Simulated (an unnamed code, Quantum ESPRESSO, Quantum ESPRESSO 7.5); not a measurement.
**1T-CoClI, 1 layer: simulated STM images**

Wanted: constant-height and constant-current maps of 1T-CoClI, 1 layer.

Main program and level: Quantum ESPRESSO 7.5; plane-wave DFT, PBE, GBRV ultrasoft pseudopotentials (geometry and cross-check by the unnamed code with PAW datasets; geometry under PBE).

**1. Starting point**

The cell holds 3 atoms: 1 I, 1 Co and 1 Cl. Cell: a = 3.585 Å, b = 3.585 Å, c = 18.479 Å, α = 90.0°, β = 90.0°, γ = 120.0°. It derives from CoClI. Vacuum lies along c.

This sheet is a model structure: its symmetry is held, and its stability is not tested here.

**2. Relaxation with the unnamed code**

The geometry comes first, from a plane-wave PAW code, so that the later runs on this slab share one structure.

Input file input.yaml:

```yaml
crystal:
  lattice:
    - [3.585201, 0.0, 0.0]
    - [-1.7926005, 3.1048751437, 0.0]
    - [0.0, 0.0, 18.4793226439]
  atoms:
    - { symbol: I, position: [0.6666666667, 0.3333333333, 0.4329163008] }
    - { symbol: Co, position: [0.0, 0.0, 0.5186821854], spin: 3.0 }
    - { symbol: Cl, position: [0.3333333333, 0.6666666667, 0.5670836992] }
magnetization:
  spin_polarized: true
kpoints:
  mp_grid: { grid: [12, 12, 1] }
hamiltonian:
  xc: pbe
scf:
  occupations: { method: fermi_dirac, width: 0.05 }
  convergence: { dr2_threshold: 1.0e-08 }
relax:
  f_tol: 0.02
output:
  write_potential: true
  write_density: true
  volumetric_format: npy
```

Run with:

```bash
$ dft run input.yaml --threads 4 --pin off --max-ram 8192MiB --backend cpu --events-out ev --progress --plain --runs-dir out
```

Numbers of over 12 decimals in the logs are rounded to 6 here.

What it wrote:

```text
Engine: dft, aarch64-unknown-linux-gnu
Pseudopotentials: kind: paw
Pseudopotential: I, paw, valence charge 17, recommended cutoff 420 eV (normal), I.paw
Pseudopotential: Co, paw, valence charge 17, recommended cutoff 420 eV (normal), Co.paw
Pseudopotential: Cl, paw, valence charge 7, recommended cutoff 420 eV (normal), Cl.paw
Functional definition: PBE
  parameter kappa = 0.804
  parameter beta = 0.066725
  exchange = pbe_x(kappa = kappa, mu = beta*pi^2/3)
  correlation = pbe_c(beta = beta)
Crystal: 3 atoms, lattice volume = 205.704 Å³
Basis set: ecut = 420 eV, 3955 PW (Γ), exchange–correlation on 48×48×250 points (8 copies of the dense FFT grid, shifted against one another)
Bands: 27, of which v1, the nominal top of the filled ones, is band 21 counted from 1 (20 counted from 0)
Symmetry: 6 space group operations
Space group: P3m1 (ITA 156), of the structure as read, at distance tolerance 5.9e-5 Å
Magnetic group: BNS 156.49 (UNI 1279), of the structure as read, at distance tolerance 5.9e-5 Å
k-points: 19 of 144 (time reversal used)
Non-local potential: I, projectors of the file, l = 0: 2, l = 1: 2, l = 2: 2, l = 3: 2
Non-local potential: Co, projectors of the file, l = 0: 3, l = 1: 2, l = 2: 3, l = 3: 1
Non-local potential: Cl, projectors of the file, l = 0: 2, l = 1: 2, l = 2: 2
PAW form: soft (Blöchl's): semilocal exchange-correlation on the pseudo side does not see the compensation charge
PAW one-centre angular grid: I, 590 points (default); XC on 64 Gauss nodes
PAW one-centre angular grid: Co, 590 points (default); XC on 64 Gauss nodes
PAW one-centre angular grid: Cl, 110 points (default); XC on 64 Gauss nodes
Initial density: superposition of atomic densities (neutral atoms: chi_scale 0, normalization atom)
Starting moments: Σ|m| = 3 μB on 1 of 3 sites
Initial wavefunctions: pseudopotential atomic-orbital guess
Functional: x = pbe(κ = 0.804, μ = 0.219515), c = pbe(β = 0.066725)
iter 1 solved again at ethr=1.04e-3 eV; its pass at ethr=3.10e-3 eV (dr2=4.27e-1 eV) is discarded
SCF iter   1: F=—  HF=-13717.124619 eV  |F-HF|=—  |Δ(HF+E_count)|=         —  Δρ=1.51e-2 (↑8.49e-3 ↓1.51e-2)  dr2=4.56e-1  dr2_m=1.59e-1  M=2.935 μB ∫|m|=2.944 μB  β_m=0.30  ethr=1.04e-3  ⟨swp⟩=1.2  Hψ=8124  notcnv=0
Mixer restart at iter 1: flushing history
preconditioner: auto → LDOS  [metal: Δε(μ)=0.040 eV  Ē_g=10.567 eV  σ=0.050 eV  W_gap=0.19  n_scr=30 (ndim 8)  ℏωp=12.4 eV  f_vac=0.675  D(μ)=3.89/eV (n_scr^D=10)]
spin=Collinear: LDOS preconditioning applied to the charge; magnetization (m = ρ↑ − ρ↓) channel mixes plain (no charge-response kernel on spin).
SCF iter   2: F=—  HF=-13717.728278 eV  |F-HF|=—  |Δ(HF+E_count)|=   6.04e-1  Δρ=1.08e-2 (↑8.90e-3 ↓1.08e-2)  dr2=1.26e-1  dr2_m=1.27e-1  M=2.884 μB ∫|m|=2.897 μB  β_m=0.50  ethr=1.04e-3  ⟨swp⟩=4.2  Hψ=1890  notcnv=0  defer=2
SCF iter   3: F=—  HF=-13718.569596 eV  |F-HF|=—  |Δ(HF+E_count)|=         —  Δρ=2.75e-2 (↑2.63e-2 ↓2.75e-2)  dr2=1.39e-1  dr2_m=1.33e0  M=1.956 μB ∫|m|=2.027 μB  β_m=0.50  ethr=3.07e-4  ⟨swp⟩=3.4  Hψ=2499  notcnv=0  defer=50
Mixer restart at iter 3: flushing history
SCF iter   4: F=—  HF=-13718.692600 eV  |F-HF|=—  |Δ(HF+E_count)|=   1.23e-1  Δρ=2.26e-2 (↑2.17e-2 ↓2.26e-2)  dr2=6.98e-2  dr2_m=9.07e-1  M=1.652 μB ∫|m|=1.741 μB  β_m=0.34  ethr=3.07e-4  ⟨swp⟩=3.0  Hψ=1578  notcnv=0  defer=51
SCF iter   5: F=—  HF=-13718.762312 eV  |F-HF|=—  |Δ(HF+E_count)|=   6.97e-2  Δρ=1.07e-2 (↑1.07e-2 ↓8.88e-3)  dr2=3.02e-2  dr2_m=1.73e-1  M=1.201 μB ∫|m|=1.303 μB  β_m=0.66  ethr=1.70e-4  ⟨swp⟩=3.7  Hψ=2275  notcnv=0  defer=51
SCF iter   6: F=—  HF=-13718.758308 eV  |F-HF|=—  |Δ(HF+E_count)|=   4.00e-3  Δρ=5.13e-3 (↑5.13e-3 ↓4.02e-3)  dr2=1.03e-2  dr2_m=3.59e-2  M=1.026 μB ∫|m|=1.111 μB  β_m=0.63  ethr=7.38e-5  ⟨swp⟩=3.6  Hψ=2374  notcnv=0  defer=43
SCF iter   7: F=—  HF=-13718.760402 eV  |F-HF|=—  |Δ(HF+E_count)|=   2.09e-3  Δρ=1.76e-3 (↑1.39e-3 ↓1.76e-3)  dr2=4.39e-4  dr2_m=4.50e-3  M=1.047 μB ∫|m|=1.136 μB  β_m=0.74  ethr=2.52e-5  ⟨swp⟩=2.6  Hψ=2062  notcnv=0  defer=42
SCF iter   8: F=—  HF=-13718.760677 eV  |F-HF|=—  |Δ(HF+E_count)|=   2.75e-4  Δρ=2.58e-4 (↑1.75e-4 ↓2.58e-4)  dr2=2.44e-4  dr2_m=6.65e-5  M=1.030 μB ∫|m|=1.116 μB  β_m=0.72  ethr=1.07e-6  ⟨swp⟩=2.5  Hψ=2029  notcnv=0  defer=42
SCF iter   9: F=—  HF=-13718.760671 eV  |F-HF|=—  |Δ(HF+E_count)|=   6.31e-6  Δρ=4.12e-4 (↑4.12e-4 ↓3.92e-4)  dr2=2.43e-5  dr2_m=2.93e-4  M=1.028 μB ∫|m|=1.111 μB  β_m=0.77  ethr=5.96e-7  ⟨swp⟩=2.0  Hψ=1441  notcnv=0  defer=42
SCF iter  10: F=—  HF=-13718.760675 eV  |F-HF|=—  |Δ(HF+E_count)|=   3.55e-6  Δρ=2.03e-4 (↑2.03e-4 ↓1.76e-4)  dr2=9.04e-6  dr2_m=6.49e-5  M=1.029 μB ∫|m|=1.112 μB  β_m=0.88  ethr=5.92e-8  ⟨swp⟩=2.1  Hψ=1634  notcnv=0  defer=42
SCF iter  11: F=—  HF=-13718.760669 eV  |F-HF|=—  |Δ(HF+E_count)|=   5.21e-6  Δρ=2.58e-5 (↑1.58e-5 ↓2.58e-5)  dr2=1.20e-6  dr2_m=3.33e-7  M=1.029 μB ∫|m|=1.113 μB  β_m=0.86  ethr=2.20e-8  ⟨swp⟩=2.4  Hψ=1696  notcnv=0  defer=42
SCF iter  12: F=—  HF=-13718.760669 eV  |F-HF|=—  |Δ(HF+E_count)|=   8.21e-8  Δρ=2.50e-5 (↑1.90e-5 ↓2.50e-5)  dr2=1.04e-7  dr2_m=8.57e-7  M=1.029 μB ∫|m|=1.113 μB  β_m=0.93  ethr=2.93e-9  ⟨swp⟩=2.5  Hψ=1738  notcnv=0  defer=42
SCF iter  13: F=—  HF=-13718.760670 eV  |F-HF|=—  |Δ(HF+E_count)|=   1.47e-7  Δρ=2.96e-6 (↑1.22e-6 ↓2.96e-6)  dr2=1.78e-8  dr2_m=5.03e-9  M=1.029 μB ∫|m|=1.112 μB  β_m=0.82  ethr=2.53e-10  ⟨swp⟩=2.2  Hψ=1822  notcnv=0  defer=42
SCF iter  14: F=-13718.760670 eV  HF=-13718.760670 eV  |F-HF|=6.93e-10  |Δ(HF+E_count)|=   1.21e-8  Δρ=1.10e-6 (↑6.26e-7 ↓1.10e-6)  dr2=4.88e-9  dr2_m=1.07e-9  M=1.029 μB ∫|m|=1.112 μB  ethr=2.44e-11  ⟨swp⟩=7.0  Hψ=6367  notcnv=0
SCF 1 converged in 14 iterations: F = -13718.760670 eV  dr2 = 4.88e-9
  greatest PAW one-centre occupation: 1.002 electrons in one spin orbital (limit 2), on the Co atom at site 1 (counted from 0), in its partial waves of l = 1
relax step   1: F+E_penalty+E_count = -13718.76066957 eV  Δ(F+E_penalty+E_count) = +0.000e0 eV  max|allowed force component| = 2.139e0 eV/Å  Δτ_max = 0.0000 Å  (14 SCF iters, accepted)
Initial density: handed on by an earlier stage of this run
Starting moments: Σ|m| = 3 μB on 1 of 3 sites; this step starts from the density that it was given
Initial wavefunctions: those handed on with the density
iter 1 solved again at ethr=8.71e-5 eV; its pass at ethr=3.10e-3 eV (dr2=3.57e-2 eV) is discarded
SCF iter   1: F=—  HF=-13719.005695 eV  |F-HF|=—  |Δ(HF+E_count)|=         —  Δρ=9.32e-3 (↑9.32e-3 ↓7.61e-3)  dr2=3.09e-2  dr2_m=1.16e-1  M=1.235 μB ∫|m|=1.361 μB  β_m=0.30  ethr=8.71e-5  ⟨swp⟩=1.9  Hψ=5696  notcnv=0  defer=40
[...]
SCF iter   6: F=—  HF=-13719.085282 eV  |F-HF|=—  |Δ(HF+E_count)|=   7.18e-5  Δρ=1.73e-4 (↑6.86e-5 ↓1.73e-4)  dr2=4.08e-5  dr2_m=1.31e-5  M=2.623 μB ∫|m|=2.677 μB  β_m=0.89  ethr=3.60e-7  ⟨swp⟩=2.4  Hψ=1913  notcnv=0  defer=43
SCF iter   7: F=—  HF=-13719.085320 eV  |F-HF|=—  |Δ(HF+E_count)|=   3.81e-5  Δρ=4.06e-5 (↑2.71e-5 ↓4.06e-5)  dr2=2.83e-6  dr2_m=7.66e-7  M=2.623 μB ∫|m|=2.677 μB  β_m=0.95  ethr=9.95e-8  ⟨swp⟩=2.0  Hψ=1934  notcnv=0  defer=43
SCF iter   8: F=—  HF=-13719.085328 eV  |F-HF|=—  |Δ(HF+E_count)|=   7.54e-6  Δρ=1.56e-5 (↑1.23e-5 ↓1.56e-5)  dr2=4.47e-7  dr2_m=2.16e-7  M=2.624 μB ∫|m|=2.678 μB  β_m=0.90  ethr=6.90e-9  ⟨swp⟩=2.4  Hψ=1949  notcnv=0  defer=43
SCF iter   9: F=—  HF=-13719.085328 eV  |F-HF|=—  |Δ(HF+E_count)|=   2.58e-7  Δρ=4.89e-6 (↑4.40e-6 ↓4.89e-6)  dr2=7.11e-8  dr2_m=2.64e-8  M=2.624 μB ∫|m|=2.678 μB  β_m=0.89  ethr=1.09e-9  ⟨swp⟩=2.0  Hψ=1799  notcnv=0  defer=43
SCF iter  10: F=—  HF=-13719.085328 eV  |F-HF|=—  |Δ(HF+E_count)|=   2.99e-8  Δρ=2.30e-6 (↑1.50e-6 ↓2.30e-6)  dr2=1.55e-8  dr2_m=4.22e-9  M=2.624 μB ∫|m|=2.678 μB  β_m=0.89  ethr=1.73e-10  ⟨swp⟩=2.0  Hψ=1662  notcnv=0  defer=43
SCF iter  11: F=-13719.085328 eV  HF=-13719.085328 eV  |F-HF|=2.57e-9  |Δ(HF+E_count)|=   1.25e-8  Δρ=1.46e-6 (↑3.97e-7 ↓1.46e-6)  dr2=7.55e-9  dr2_m=1.22e-9  M=2.624 μB ∫|m|=2.678 μB  ethr=2.44e-11  ⟨swp⟩=6.5  Hψ=6227  notcnv=0
SCF 3 converged in 11 iterations: F = -13719.085328 eV  dr2 = 7.55e-9
relax step   3: F+E_penalty+E_count = -13719.08532789 eV  Δ(F+E_penalty+E_count) = -6.335e-3 eV  max|allowed force component| = 5.715e-1 eV/Å  Δτ_max = 0.1895 Å  (11 SCF iters, accepted)
[...]
relax step   4: F+E_penalty+E_count = -13719.13300209 eV  Δ(F+E_penalty+E_count) = -4.767e-2 eV  max|allowed force component| = 2.828e-1 eV/Å  Δτ_max = 0.0954 Å  (11 SCF iters, accepted)
[...]
relax step   5: F+E_penalty+E_count = -13719.14043339 eV  Δ(F+E_penalty+E_count) = -7.431e-3 eV  max|allowed force component| = 1.008e-1 eV/Å  Δτ_max = 0.0257 Å  (10 SCF iters, accepted)
SCF iter   1: F=—  HF=-13719.140602 eV  |F-HF|=—  |Δ(HF+E_count)|=         —  Δρ=1.58e-3 (↑5.01e-4 ↓1.58e-3)  dr2=2.84e-3  dr2_m=1.57e-3  M=2.627 μB ∫|m|=2.679 μB  β_m=0.65  ethr=6.72e-5  ⟨swp⟩=4.1  Hψ=2553  notcnv=0  defer=50
preconditioner: auto → LDOS  [metal: Δε(μ)=0.037 eV  Ē_g=9.748 eV  σ=0.050 eV  W_gap=0.18  n_scr=8 (ndim 8)  ℏωp=12.4 eV  f_vac=0.655  D(μ)=3.80/eV (n_scr^D=10)]
spin=Collinear: LDOS preconditioning applied to the charge; magnetization (m = ρ↑ − ρ↓) channel mixes plain (no charge-response kernel on spin).
SCF iter   2: F=—  HF=-13719.141283 eV  |F-HF|=—  |Δ(HF+E_count)|=   6.82e-4  Δρ=5.08e-4 (↑2.48e-4 ↓5.08e-4)  dr2=2.47e-4  dr2_m=1.94e-4  M=2.631 μB ∫|m|=2.683 μB  β_m=0.57  ethr=6.93e-6  ⟨swp⟩=2.4  Hψ=1921  notcnv=0  defer=50
SCF iter   3: F=—  HF=-13719.141460 eV  |F-HF|=—  |Δ(HF+E_count)|=   1.77e-4  Δρ=1.51e-4 (↑8.69e-5 ↓1.51e-4)  dr2=3.46e-5  dr2_m=2.06e-5  M=2.634 μB ∫|m|=2.686 μB  β_m=0.61  ethr=6.02e-7  ⟨swp⟩=2.3  Hψ=1833  notcnv=0  defer=50
SCF iter   4: F=—  HF=-13719.141485 eV  |F-HF|=—  |Δ(HF+E_count)|=   2.45e-5  Δρ=7.32e-5 (↑7.32e-5 ↓3.71e-5)  dr2=4.28e-6  dr2_m=4.87e-6  M=2.635 μB ∫|m|=2.687 μB  β_m=0.69  ethr=8.43e-8  ⟨swp⟩=2.0  Hψ=1747  notcnv=0  defer=50
SCF iter   5: F=—  HF=-13719.141487 eV  |F-HF|=—  |Δ(HF+E_count)|=   1.57e-6  Δρ=2.71e-5 (↑1.48e-5 ↓2.71e-5)  dr2=1.12e-6  dr2_m=6.98e-7  M=2.636 μB ∫|m|=2.688 μB  β_m=0.73  ethr=1.04e-8  ⟨swp⟩=2.1  Hψ=1780  notcnv=0  defer=50
SCF iter   6: F=—  HF=-13719.141487 eV  |F-HF|=—  |Δ(HF+E_count)|=   4.79e-7  Δρ=7.81e-6 (↑7.81e-6 ↓4.79e-6)  dr2=2.63e-7  dr2_m=2.61e-8  M=2.636 μB ∫|m|=2.688 μB  β_m=0.66  ethr=2.72e-9  ⟨swp⟩=2.5  Hψ=1969  notcnv=0  defer=50
SCF iter   7: F=—  HF=-13719.141487 eV  |F-HF|=—  |Δ(HF+E_count)|=   3.25e-8  Δρ=1.85e-6 (↑1.46e-6 ↓1.85e-6)  dr2=4.64e-9  dr2_m=2.31e-9  M=2.636 μB ∫|m|=2.688 μB  β_m=0.72  ethr=6.43e-10  ⟨swp⟩=2.0  Hψ=1396  notcnv=0  defer=50
SCF iter   8: F=—  HF=-13719.141487 eV  |F-HF|=—  |Δ(HF+E_count)|=   3.85e-8  Δρ=1.48e-6 (↑8.95e-7 ↓1.48e-6)  dr2=1.02e-9  dr2_m=1.91e-9  M=2.636 μB ∫|m|=2.688 μB  β_m=0.86  ethr=1.13e-11  ⟨swp⟩=2.1  Hψ=1819  notcnv=0  defer=50
SCF iter   9: F=-13719.141487 eV  HF=-13719.141487 eV  |F-HF|=4.89e-10  |Δ(HF+E_count)|=   8.62e-9  Δρ=1.85e-6 (↑3.35e-7 ↓1.85e-6)  dr2=3.22e-9  dr2_m=1.93e-9  M=2.636 μB ∫|m|=2.688 μB  ethr=2.48e-12  ⟨swp⟩=6.1  Hψ=5935  notcnv=0
SCF 6 converged in 9 iterations: F = -13719.141487 eV  dr2 = 3.22e-9
relax step   6: F+E_penalty+E_count = -13719.14148706 eV  Δ(F+E_penalty+E_count) = -1.054e-3 eV  max|allowed force component| = 6.917e-3 eV/Å  Δτ_max = 0.0147 Å  (9 SCF iters, accepted)
NSCF: frozen V_eff on 19 k-points
the band table was solved once a step of the walk had ended and its energy, with any forces and stress, was formed, with the checks that follow a solve (7147 applications of the Hamiltonian). They found nothing against the state; the energy, forces and stress were not computed again (output.eigenvalues in the input reference)
WARN: The output density's exchange-correlation potential varies sharply where the density is thin. Do not read a vacuum level from v_tot or v_xc, or from such a field of the output density. On a cell that repeats whose density bears no net charge and no dipole along the vacuum's axis use v_es (v_loc + v_h of the components); under efield.dipole_correction with no amplitude use v_es + v_field, which holds any externa [...]
SCF converged after 9 iterations
Magnetization: 2.6359 μB (21.8179 up, 19.1821 down)
Absolute magnetization: 2.6879 μB (∫|ρ↑−ρ↓|, with the PAW one-centre terms)
Spin contamination: 0.0553 ħ² per cell (⟨S²⟩ above its minimum at these occupations)
Per-site moments (μB) at R_I (Å): [(0.098038, 1.123686), (2.230174, 0.995806), (0.145968, 0.995806)]
Free energy (F): -13719.141487 eV
Harris-Foulkes:  -13719.141487 eV  (|F-HF|=4.89e-10)
Internal energy: -13719.109132 eV  (E = F + TS)
E sigma→0 (E₀):  -13719.125309 eV
Entropy (-TS):   -0.032355 eV (-10.785 meV/atom)
Fermi energy:    -0.647478 eV
--- Per-component energies (eV) ---
  E_band       = -1128.625002
  E_kinetic    = 796.509510
  E_local      = -30537.630794  (includes V_loc(G=0)·N_el)
  E_nonlocal   = 403.838781
  E_hartree    = 14784.508067
  E_xc         = -390.722030
  E_vxc        = -451.169850  (∫ρ·V_xc dr)
  E_paw        = -6995.676119  (= ΣΔE_a)
  E_vpaw       = -909.186100  (= ΣTr[D̂ρ^β])
  E_aug_tail   = 0.000162  (compensation charges beyond the density's cutoff)
  E_ewald      = 8220.063290
  E_smearing   = -0.032355  (= −TS)
  E_closure    = -0.000000  (closes the sum)
  Σ components = -13719.141487   (vs F -13719.141487, Δ=0.00e0)
--- Forces (eV/Å), atoms counted from 1 ---
  atom   1  I      0.00000000    -0.00000000    -0.00340140
  atom   2  Co     0.00000000     0.00000000     0.00692047
  atom   3  Cl     0.00000000     0.00000000    -0.00350877
  max |Σ_I F_I| component: 1.03e-5 eV/Å
--- Band table (eV; the first three rows and the last of 38) ---
  k-point 0 ↑: bands = [... 17 lower, -2.8070, -2.0445, -2.0445, -0.1670, -0.1670, 2.8170, 4.0263, 4.5841, ... 2 higher]
  k-point 1 ↑: bands = [... 17 lower, -2.7915, -2.0872, -2.0219, -0.6145, -0.2629, 3.0336, 4.1771, 4.6897, ... 2 higher]
  k-point 2 ↑: bands = [... 17 lower, -2.7727, -2.1479, -2.0103, -1.4351, -0.4811, 3.5323, 4.4997, 4.9507, ... 2 higher]
  k-point 18 ↓: bands = [... 17 lower, -0.9378, -0.8667, -0.7117, 0.3670, 0.8784, 3.8624, 5.4731, 6.4185, ... 2 higher]
--- Relaxed structure (6 steps of the walk, 6 accepted, 0 SCFs on fresh bases) ---
  F+E_penalty+E_count = -13719.14148706 eV   max|allowed force component| = 6.917e-3 eV/Å
  atoms:
    - { symbol: I, position: [0.666667, 0.333333, 0.419932] }
    - { symbol: Co, position: [0, 0, 0.515763] }
    - { symbol: Cl, position: [0.333333, 0.666667, 0.582987] }
```

It took 45 s on 4 threads of Arm Neoverse V1, shared host; peak memory 0.66 GiB.

Relaxation path:

```tsv
step	energy less that of the first step (eV)	largest force component (eV/Å)
1	0.0000	2.1387
2	-0.3183	0.7158
3	-0.3247	0.5715
4	-0.3723	0.2828
5	-0.3798	0.1008
6	-0.3808	0.0069
```

The atoms that moved most (Å):

```tsv
atom	dx	dy	dz	length
Cl3	0.000	0.000	0.294	0.294
I1	0.000	0.000	-0.240	0.240
Co2	0.000	0.000	-0.054	0.054
```

The relaxed structure:

```cif
data_structure
_symmetry_space_group_name_H-M 'P 1'
_symmetry_Int_Tables_number 1
_cell_length_a 3.5852
_cell_length_b 3.5852
_cell_length_c 18.4793
_cell_angle_alpha 90.000
_cell_angle_beta 90.000
_cell_angle_gamma 120.000
_cell_volume 205.70
loop_
_atom_site_label
_atom_site_type_symbol
_atom_site_fract_x
_atom_site_fract_y
_atom_site_fract_z
_atom_site_occupancy
I1 I 0.66667 0.33333 0.41993 1
Co2 Co 0.00000 0.00000 0.51576 1
Cl3 Cl 0.33333 0.66667 0.58299 1
```

The relaxation lowers the energy by 127 meV an atom.

Numbers from this step:

- free energy: -13719.1415 eV
- energy at zero smearing: -13719.1253 eV
- smearing term TS: 0.03236 eV
- Fermi energy: -0.6475 eV
- magnetization: 2.636 μB
- absolute magnetization: 2.688 μB
- site moments: 0.09804, 2.230, 0.1460 μB
- symmetry operations: 6

(Continued in part 2 of 5.)

[Logs are printed without paths, hosts, clocks, repeated set-up lines and the standing remarks that a program may print on its own settings, such as how far it seeks lower states.]

[Hosts, paths, dates, database ids (printed as entryN), source tags and the programs' standing remarks are cut or masked in the printed files.]

[Maps of the electrostatic potential energy from the unnamed code leave out the sawtooth potential of an applied field or a dipole correction, so their vacuum need not be flat; planar profiles and work functions include it.]
